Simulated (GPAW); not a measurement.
## Y2COS MXene monolayer: work function by functional and basis

Wanted: work functions and dipole of Y2COS MXene monolayer, with the cost of each level.

Method: GPAW, PAW setups; layer in a repeated cell with vacuum, relaxation of atoms and in-plane cell, in the first sound run; inputs show where later runs differ, in GPAW 26.7.0.

## Step 1: The starting structure

The cell holds 5 atoms: 1 S, 2 Y, 1 C and 1 O. Cell: a = 3.478 Å, b = 3.478 Å, c = 23.897 Å, α = 90.0°, β = 90.0°, γ = 120.0°. Vacuum lies along c.

## Step 2: Relaxation

Forces are removed first; all later runs use this geometry.

Input file run.py:

```python
import json
import numpy as np
from ase import Atoms
from ase.filters import FrechetCellFilter
from ase.optimize import BFGS
from gpaw import GPAW, PW

slab = Atoms(
    ['S', 'Y', 'C', 'Y', 'O'],
    positions=[
        [-0.00000, 2.00789, 9.00000],
        [1.73888, 1.00394, 10.89367],
        [0.00000, 0.00000, 12.26590],
        [-0.00000, 2.00789, 13.63814],
        [1.73888, 1.00394, 14.89722]],
    cell=[[3.47776, 0.0, 0.0], [-1.73888, 3.01183, 0.0], [0.0, 0.0, 23.8972]],
    pbc=[True, True, True])

slab.calc = GPAW(mode=PW(600), xc='PBE', kpts={'size': (9, 9, 1), 'gamma': True},
                 occupations={'name': 'fermi-dirac', 'width': 0.05}, nbands='160%',
                 convergence={'density': 1e-05}, maxiter=200,
                 symmetry={'tolerance': 1e-3}, txt='slab.txt')
result = {}
# The in-plane cell is free; stress needs a cell that repeats along all three vectors
path = []
opt = BFGS(FrechetCellFilter(slab, mask=[1, 1, 0, 0, 0, 1]), maxstep=0.2)
opt.attach(lambda: path.append((slab.get_potential_energy(), slab.positions.tolist(), slab.get_forces().tolist())))
result['relaxed'] = bool(opt.run(fmax=0.02, steps=45))
result['path'] = path
result['cell'] = slab.cell.tolist()
print('in-plane lattice', slab.cell.cellpar().round(4)[[0, 1, 5]])
energy = slab.get_potential_energy()
fermi = slab.calc.get_fermi_level()
v = slab.calc.get_electrostatic_potential().mean((0, 1)) - fermi
n = slab.calc.get_pseudo_density().mean((0, 1))
L = slab.cell[2, 2]
z = np.arange(len(v)) * L / len(v)
low, high = slab.positions[:, 2].min(), slab.positions[:, 2].max()
below, above = np.interp([low - 6.8, high + 6.8], z, v)
slopes = [np.interp(x, z, np.gradient(v, z)) for x in (low - 6.8, high + 6.8)]
eps = np.array([[slab.calc.get_eigenvalues(k, s) for k in range(len(slab.calc.get_ibz_k_points()))]
                for s in range(slab.calc.get_number_of_spins())]) - fermi
top, bottom = eps[eps < 0].max(), eps[eps > 0].min()
dipole = slab.get_dipole_moment()[2]
print(f'energy {energy:.4f} eV, Fermi level {fermi:.4f} eV, dipole {dipole:.5f} e A')
print(f'potential 6.8 A off the faces, from the Fermi level: lower {below:.4f} eV, upper {above:.4f} eV')
print(f'slope of the potential there: lower {slopes[0]:.5f}, upper {slopes[1]:.5f} eV/A')
print(f'nearest levels on the mesh: {top:.4f} and {bottom:.4f} eV')
print('magnetic moment', round(slab.get_magnetic_moment(), 3))
result.update(energy=energy, fermi=fermi, dipole=dipole, below=below, above=above, slopes=slopes, edges=[top, bottom],
              z=z.tolist(), v=v.tolist(), n=n.tolist(), positions=slab.positions.tolist(),
              forces=slab.get_forces(apply_constraint=False).tolist(), moments=slab.get_magnetic_moments().tolist())
json.dump(result, open('result.json', 'w'))
```

Command:

```bash
OMP_NUM_THREADS=1 OPENBLAS_NUM_THREADS=1 python run.py
```

Output:

```text
Step          Energy          fmax
BFGS:    0      -32.374872        5.483989
BFGS:    1      -32.964055        4.415714
BFGS:    2      -33.860908        1.177619
BFGS:    3      -33.942989        0.652983
BFGS:    4      -33.959609        0.580371
BFGS:    5      -34.035772        0.241009
BFGS:    6      -34.045082        0.218307
BFGS:    7      -34.048497        0.166185
BFGS:    8      -34.052271        0.160742
BFGS:    9      -34.057905        0.190487
BFGS:   10      -34.062166        0.146943
BFGS:   11      -34.063638        0.111125
BFGS:   12      -34.063844        0.074002
BFGS:   13      -34.063978        0.046725
BFGS:   14      -34.064204        0.035571
BFGS:   15      -34.064432        0.022864
BFGS:   16      -34.064568        0.017814
in-plane lattice [  3.6084   3.6084 120.    ]
energy -34.0463 eV, Fermi level -2.1239 eV, dipole 0.14287 e A
potential 6.8 A off the faces, from the Fermi level: lower 6.2396 eV, upper 5.7797 eV
slope of the potential there: lower 0.09601, upper 0.09598 eV/A
nearest levels on the mesh: -0.0025 and 0.1698 eV
magnetic moment 0.0
```

Run time: 33 min. Hardware: 1 thread of Intel Xeon Platinum 8175M at 2.50GHz (Skylake/Cascade Lake), shared host; peak memory 0.67 GiB.

This step gave:

| Quantity | Value |
| --- | --- |
| dipole along the normal | 0.1429 e·Å |
| levels nearest the Fermi level on the mesh | -0.002504, 0.1698 eV from the Fermi level |

The electrostatic potential energy of an electron (without an applied field's), less the Fermi level, planar mean oscillates, so the rows of the table below give means over windows of 0.5 Å about each position, cut where the curve ends. Its maxima inside the range that stand out by 2 % of the span (Å: eV): 6.90: 6.65, 9.82: -2.78, 11.68: -3.03, 12.83: 0.341. Its minima: 9.12: -12.4, 10.80: -16.0, 12.13: -6.33, 13.98: -16.6.

Electrostatic potential energy of an electron (without an applied field's), less the Fermi level, planar mean against z; means over each step:

z (Å), electrostatic potential energy of an electron (without an applied field's), less the Fermi level, planar mean (eV) and a bar from the least value:
```
      0.0        6.0 #############################
      0.5        6.1 #############################
      1.0        6.1 #############################
      1.5        6.2 #############################
      2.0        6.2 #############################
      2.5        6.3 #############################
      3.0        6.3 ##############################
      3.5        6.4 ##############################
      4.0        6.4 ##############################
      4.5        6.4 ##############################
      5.0        6.5 ##############################
      5.5        6.5 ##############################
      6.0        6.6 ##############################
      6.5        6.6 ##############################
      7.0        6.6 ##############################
      7.5        6.5 ##############################
      8.0        5.6 #############################
      8.5        1.2 #######################
      9.0       -9.5 ########
      9.5       -6.9 ############
     10.0       -4.0 ################
     10.5      -12.2 #####
     11.0      -13.2 ####
     11.5       -4.7 ###############
     12.0       -5.0 ##############
     12.5       -2.1 ##################
     13.0       -0.8 ####################
     13.5       -8.5 ##########
     14.0      -15.8 
     14.5      -13.1 ####
     15.0       -2.9 #################
     15.5        3.6 ##########################
     16.0        4.9 ############################
     16.5        5.2 ############################
     17.0        5.3 ############################
     17.5        5.4 ############################
     18.0        5.4 ############################
     18.5        5.5 ############################
     19.0        5.5 #############################
     19.5        5.6 #############################
     20.0        5.6 #############################
     20.5        5.7 #############################
     21.0        5.7 #############################
     21.5        5.8 #############################
     22.0        5.8 #############################
     22.5        5.9 #############################
     23.0        5.9 #############################
     23.5        6.0 #############################
```

The pseudo valence density, planar mean by z:

| z (Å) | pseudo valence density, planar mean (e/Å³) |
| --- | --- |
| 5 | 4.3e-6 |
| 6 | 1.0e-4 |
| 7 | 0.00256 |
| 8 | 0.0621 |
| 9 | 0.320 |
| 10 | 0.343 |
| 11 | 0.706 |
| 12 | 0.350 |
| 13 | 0.206 |
| 14 | 0.931 |
| 15 | 0.456 |
| 16 | 0.0166 |
| 17 | 7.4e-4 |
| 18 | 3.8e-5 |

The relaxation lowered the energy of the cell by 1.70 eV (energies extrapolated to zero smearing; the optimiser's log prints free energies). The largest force left on a free atom is 0.018 eV/Å.

## Step 3: The slab's potential

The work function is the vacuum plateau of the electrostatic potential less the Fermi level; a dipole layer lets the two faces have plateaus of their own.

This step: GPAW, PAW setups; slab in vacuum (GPAW 26.7.0).

The cell differs from the one that the last finished run ended in (c 23.897 → 23.508 Å).

Edit run.py of step 2 so:

```diff
@@ -3,4 +3,2 @@
 from ase import Atoms
-from ase.filters import FrechetCellFilter
-from ase.optimize import BFGS
 from gpaw import GPAW, PW
@@ -10,23 +8,16 @@
     positions=[
-        [-0.00000, 2.00789, 9.00000],
-        [1.73888, 1.00394, 10.89367],
-        [0.00000, 0.00000, 12.26590],
-        [-0.00000, 2.00789, 13.63814],
-        [1.73888, 1.00394, 14.89722]],
-    cell=[[3.47776, 0.0, 0.0], [-1.73888, 3.01183, 0.0], [0.0, 0.0, 23.8972]],
-    pbc=[True, True, True])
+        [0.00000, 2.08332, 9.00000],
+        [1.80420, 1.04165, 10.63945],
+        [0.00000, -0.00000, 12.01951],
+        [0.00000, 2.08332, 13.82402],
+        [1.80420, 1.04165, 14.50796]],
+    cell=[[3.6084, -0.0, 0.0], [-1.8042, 3.12497, 0.0], [0.0, 0.0, 23.508]],
+    pbc=[True, True, False])
 
-slab.calc = GPAW(mode=PW(600), xc='PBE', kpts={'size': (9, 9, 1), 'gamma': True},
+slab.calc = GPAW(mode=PW(500), xc='PBE', kpts={'size': (9, 9, 1), 'gamma': True},
                  occupations={'name': 'fermi-dirac', 'width': 0.05}, nbands='160%',
                  convergence={'density': 1e-05}, maxiter=200,
+                 poissonsolver={'dipolelayer': 'xy'},
                  symmetry={'tolerance': 1e-3}, txt='slab.txt')
 result = {}
-# The in-plane cell is free; stress needs a cell that repeats along all three vectors
-path = []
-opt = BFGS(FrechetCellFilter(slab, mask=[1, 1, 0, 0, 0, 1]), maxstep=0.2)
-opt.attach(lambda: path.append((slab.get_potential_energy(), slab.positions.tolist(), slab.get_forces().tolist())))
-result['relaxed'] = bool(opt.run(fmax=0.02, steps=45))
-result['path'] = path
-result['cell'] = slab.cell.tolist()
-print('in-plane lattice', slab.cell.cellpar().round(4)[[0, 1, 5]])
 energy = slab.get_potential_energy()
```

Output:

```text
energy -33.6837 eV, Fermi level -2.0433 eV, dipole 0.10154 e A
potential 6.8 A off the faces, from the Fermi level: lower 6.8049 eV, upper 5.1750 eV
slope of the potential there: lower -0.00019, upper 0.00045 eV/A
nearest levels on the mesh: -0.0029 and 0.1720 eV
magnetic moment 0.0
```

Run time: 87 s. Hardware: 1 thread; peak memory 0.28 GiB.

This step gave:

```
dipole along the normal                    : 0.1015 e·Å
levels nearest the Fermi level on the mesh : -0.002887, 0.1720 eV from the Fermi level
upper work function                        : 5.175 eV
lower work function                        : 6.805 eV
```

The electrostatic potential energy of an electron (without an applied field's), less the Fermi level, planar mean oscillates, so the rows of the table below give means over windows of 1 Å about each position, cut where the curve ends. Its maxima inside the range that stand out by 2 % of the span (Å: eV): 1.7: 6.80, 9.7: -2.78, 11.6: -3.04, 12.7: 0.336. Its minima: 9.0: -12.5, 10.6: -16.0, 12.0: -6.25, 13.8: -16.5.

Electrostatic potential energy of an electron (without an applied field's), less the Fermi level, planar mean against z; means over each step:

| z (Å) | electrostatic potential energy of an electron (without an applied field's), less the Fermi level, planar mean (eV) |
| --- | --- |
| 0 | 6.50 |
| 1 | 6.80 |
| 2 | 6.80 |
| 3 | 6.80 |
| 4 | 6.80 |
| 5 | 6.80 |
| 6 | 6.80 |
| 7 | 6.70 |
| 8 | 4.35 |
| 9 | -8.04 |
| 10 | -6.82 |
| 11 | -10.3 |
| 12 | -3.90 |
| 13 | -3.25 |
| 14 | -14.7 |
| 15 | -1.38 |
| 16 | 4.88 |
| 17 | 5.16 |
| 18 | 5.17 |
| 19 | 5.17 |
| 20 | 5.17 |
| 21 | 5.17 |
| 22 | 5.18 |
| 23 | 5.27 |

Pseudo valence density, planar mean against z:

| z (Å) | pseudo valence density, planar mean (e/Å³) |
| --- | --- |
| 5.5 | 3.0e-5 |
| 6.0 | 1.5e-4 |
| 6.5 | 7.8e-4 |
| 7.0 | 0.00394 |
| 7.5 | 0.0196 |
| 8.0 | 0.0946 |
| 8.5 | 0.282 |
| 9.0 | 0.318 |
| 9.5 | 0.362 |
| 10.0 | 0.378 |
| 10.5 | 0.763 |
| 11.0 | 0.578 |
| 11.5 | 0.344 |
| 12.0 | 0.346 |
| 12.5 | 0.264 |
| 13.0 | 0.224 |
| 13.5 | 0.600 |
| 14.0 | 0.941 |
| 14.5 | 0.846 |
| 15.0 | 0.303 |
| 15.5 | 0.0553 |
| 16.0 | 0.0105 |
| 16.5 | 0.00233 |
| 17.0 | 5.3e-4 |
| 17.5 | 1.2e-4 |
| 18.0 | 2.8e-5 |

Force by atom:

| atom | x (eV/Å) | y (eV/Å) | z (eV/Å) | size |
| --- | --- | --- | --- | --- |
| S1 | 0.0000 | 0.0000 | 0.0213 | 0.0213 |
| Y2 | 0.0000 | 0.0000 | 0.0000 | 0.0000 |
| C3 | 0.0000 | 0.0000 | 0.0194 | 0.0194 |
| Y4 | 0.0000 | 0.0000 | -0.0529 | 0.0529 |
| O5 | 0.0000 | 0.0000 | -0.0376 | 0.0376 |

The potential is flat to 4.5e-4 eV/Å where it is read, so the vacuum is wide enough.

## Step 4: Self-consistent run: xc = "vdW-DF2"

The same geometry under vdW-DF2, to see how far the functional moves the levels against the vacuum (the van der Waals functionals take revPBE setups).

Edit run.py of step 3 so:

```diff
@@ -16,3 +16,3 @@
 
-slab.calc = GPAW(mode=PW(500), xc='PBE', kpts={'size': (9, 9, 1), 'gamma': True},
+slab.calc = GPAW(mode=PW(500), xc='vdW-DF2', kpts={'size': (9, 9, 1), 'gamma': True},
                  occupations={'name': 'fermi-dirac', 'width': 0.05}, nbands='160%',
```

Output:

```text
energy -232.6746 eV, Fermi level -2.3139 eV, dipole 0.09587 e A
potential 6.8 A off the faces, from the Fermi level: lower 7.1799 eV, upper 5.6410 eV
slope of the potential there: lower -0.00019, upper 0.00044 eV/A
nearest levels on the mesh: -0.0025 and 0.1526 eV
magnetic moment 0.0
```

Elapsed: 2.2 min, on 1 thread; peak memory 0.53 GiB.

This step gave:

- dipole along the normal: 0.09587 e·Å
- levels nearest the Fermi level on the mesh: -0.002528, 0.1526 eV from the Fermi level
- upper work function: 5.641 eV
- lower work function: 7.180 eV

The electrostatic potential energy of an electron (without an applied field's), less the Fermi level, planar mean oscillates, so the rows of the table below give means over windows of 1 Å about each position, cut where the curve ends. Its maxima inside the range that stand out by 2 % of the span (Å: eV): 1.7: 7.18, 9.7: -2.88, 11.6: -3.11, 12.7: 0.220. Its minima: 9.0: -12.4, 10.6: -16.3, 12.0: -6.24, 13.8: -16.7.

Table of electrostatic potential energy of an electron (without an applied field's), less the Fermi level, planar mean by z; means over each step:

z (Å), electrostatic potential energy of an electron (without an applied field's), less the Fermi level, planar mean (eV) and a bar from the least value:
```
        0        6.9 ##############################
        1        7.2 ##############################
        2        7.2 ##############################
        3        7.2 ##############################
        4        7.2 ##############################
        5        7.2 ##############################
        6        7.2 ##############################
        7        7.1 ##############################
        8        4.6 ##########################
        9       -8.0 #########
       10       -7.0 ###########
       11      -10.5 ######
       12       -3.9 ###############
       13       -3.4 ################
       14      -14.7 
       15       -1.2 ###################
       16        5.3 ###########################
       17        5.6 ############################
       18        5.6 ############################
       19        5.6 ############################
       20        5.6 ############################
       21        5.6 ############################
       22        5.6 ############################
       23        5.7 ############################
```

Pseudo valence density, planar mean against z:

z (Å), pseudo valence density, planar mean (e/Å³) and a bar:
```
        5      0.000 
        6      0.000 
        7      0.004 
        8      0.094 ###
        9      0.319 ##########
       10      0.376 ############
       11      0.576 ##################
       12      0.350 ###########
       13      0.222 #######
       14      0.938 ##############################
       15      0.302 ##########
       16      0.012 
       17      0.001 
       18      0.000
```

Force by atom:

| atom | x (eV/Å) | y (eV/Å) | z (eV/Å) | size |
| --- | --- | --- | --- | --- |
| S1 | 0.000 | 0.000 | -0.478 | 0.478 |
| Y2 | 0.000 | 0.000 | -0.001 | 0.001 |
| C3 | 0.000 | 0.000 | 0.085 | 0.085 |
| Y4 | 0.000 | 0.000 | 0.130 | 0.130 |
| O5 | 0.000 | 0.000 | 0.685 | 0.685 |

The upper face's work function is 5.641 eV, against 5.175 eV in the first plane-wave PBE run at this geometry.

## Step 5: Self-consistent run: xc = "RPBE"

The same geometry under RPBE, to see how far the functional moves the levels against the vacuum.

Edit run.py of step 4 so:

```diff
@@ -16,3 +16,3 @@
 
-slab.calc = GPAW(mode=PW(500), xc='vdW-DF2', kpts={'size': (9, 9, 1), 'gamma': True},
+slab.calc = GPAW(mode=PW(500), xc='RPBE', kpts={'size': (9, 9, 1), 'gamma': True},
                  occupations={'name': 'fermi-dirac', 'width': 0.05}, nbands='160%',
```

Output:

```text
energy -32.0091 eV, Fermi level -1.9316 eV, dipole 0.10664 e A
potential 6.8 A off the faces, from the Fermi level: lower 6.7338 eV, upper 5.0221 eV
slope of the potential there: lower -0.00019, upper 0.00045 eV/A
nearest levels on the mesh: -0.0028 and 0.1722 eV
magnetic moment 0.0
```

Run time: 97 s. Hardware: 1 thread; peak memory 0.29 GiB.

Numbers from this step:

```
dipole along the normal                    : 0.1066 e·Å
levels nearest the Fermi level on the mesh : -0.002789, 0.1722 eV from the Fermi level
upper work function                        : 5.022 eV
lower work function                        : 6.734 eV
```

The upper face's work function is 5.022 eV, against 5.175 eV in the first plane-wave PBE run at this geometry.

## Step 6: Self-consistent run: xc = "LDA"

The same geometry under LDA, to see how far the functional moves the levels against the vacuum.

Edit run.py of step 5 so:

```diff
@@ -16,3 +16,3 @@
 
-slab.calc = GPAW(mode=PW(500), xc='RPBE', kpts={'size': (9, 9, 1), 'gamma': True},
+slab.calc = GPAW(mode=PW(500), xc='LDA', kpts={'size': (9, 9, 1), 'gamma': True},
                  occupations={'name': 'fermi-dirac', 'width': 0.05}, nbands='160%',
```

Output:

```text
energy -36.9530 eV, Fermi level -2.3091 eV, dipole 0.09102 e A
potential 6.8 A off the faces, from the Fermi level: lower 6.9831 eV, upper 5.5220 eV
slope of the potential there: lower -0.00020, upper 0.00044 eV/A
nearest levels on the mesh: -0.0029 and 0.1756 eV
magnetic moment 0.0
```

The job ended after 90 s (1 thread; peak memory 0.28 GiB).

Numbers from this step:

- dipole along the normal: 0.09102 e·Å
- levels nearest the Fermi level on the mesh: -0.002927, 0.1756 eV from the Fermi level
- upper work function: 5.522 eV
- lower work function: 6.983 eV

The electrostatic potential energy of an electron (without an applied field's), less the Fermi level, planar mean by z:

| z (Å) | electrostatic potential energy of an electron (without an applied field's), less the Fermi level, planar mean (eV) |
| --- | --- |
| 0.0 | 6.25 |
| 0.5 | 6.98 |
| 1.0 | 6.98 |
| 1.5 | 6.98 |
| 2.0 | 6.98 |
| 2.5 | 6.98 |
| 3.0 | 6.98 |
| 3.5 | 6.98 |
| 4.0 | 6.98 |
| 4.5 | 6.98 |
| 5.0 | 6.98 |
| 5.5 | 6.98 |
| 6.0 | 6.98 |
| 6.5 | 6.97 |
| 7.0 | 6.92 |
| 7.5 | 6.65 |
| 8.0 | 5.28 |
| 8.5 | -0.801 |
| 9.0 | -12.2 |
| 9.5 | -3.90 |
| 10.0 | -4.90 |
| 10.5 | -14.7 |
| 11.0 | -10.5 |
| 11.5 | -2.88 |
| 12.0 | -5.95 |
| 12.5 | 0.0637 |
| 13.0 | -1.44 |
| 13.5 | -11.4 |
| 14.0 | -15.7 |
| 14.5 | -11.8 |
| 15.0 | 0.730 |
| 15.5 | 4.58 |
| 16.0 | 5.32 |
| 16.5 | 5.48 |
| 17.0 | 5.51 |
| 17.5 | 5.52 |
| 18.0 | 5.52 |
| 18.5 | 5.52 |
| 19.0 | 5.52 |
| 19.5 | 5.52 |
| 20.0 | 5.52 |
| 20.5 | 5.52 |
| 21.0 | 5.52 |
| 21.5 | 5.52 |
| 22.0 | 5.52 |
| 22.5 | 5.52 |
| 23.0 | 5.52 |

The upper face's work function is 5.522 eV, against 5.175 eV in the first plane-wave PBE run at this geometry.

## Step 7: OptPBE vdW: xc = "optPBE-vdW"

The same geometry under optPBE-vdW, to see how far the functional moves the levels against the vacuum (the van der Waals functionals take revPBE setups).

Edit run.py of step 6 so:

```diff
@@ -16,3 +16,3 @@
 
-slab.calc = GPAW(mode=PW(500), xc='LDA', kpts={'size': (9, 9, 1), 'gamma': True},
+slab.calc = GPAW(mode=PW(500), xc='optPBE-vdW', kpts={'size': (9, 9, 1), 'gamma': True},
                  occupations={'name': 'fermi-dirac', 'width': 0.05}, nbands='160%',
```

Output:

```text
energy -69.5424 eV, Fermi level -2.2068 eV, dipole 0.09933 e A
potential 6.8 A off the faces, from the Fermi level: lower 7.0154 eV, upper 5.4211 eV
slope of the potential there: lower -0.00020, upper 0.00046 eV/A
nearest levels on the mesh: -0.0033 and 0.1677 eV
magnetic moment 0.0
```

Run time: 2.1 min. Hardware: 1 thread; peak memory 0.53 GiB.

This step gave:

* dipole along the normal: 0.09933 e·Å
* levels nearest the Fermi level on the mesh: -0.003254, 0.1677 eV from the Fermi level
* upper work function: 5.421 eV
* lower work function: 7.015 eV

The upper face's work function is 5.421 eV, against 5.175 eV in the first plane-wave PBE run at this geometry.

(Part 1 of 2 ends here.)

[Logs are printed without paths, hosts, clocks, repeated set-up lines and the standing remarks that a program may print on its own settings, such as how far it seeks lower states.]

[Hosts, paths, dates, database ids (printed as entryN), source tags and the programs' standing remarks are cut or masked in the printed files.]
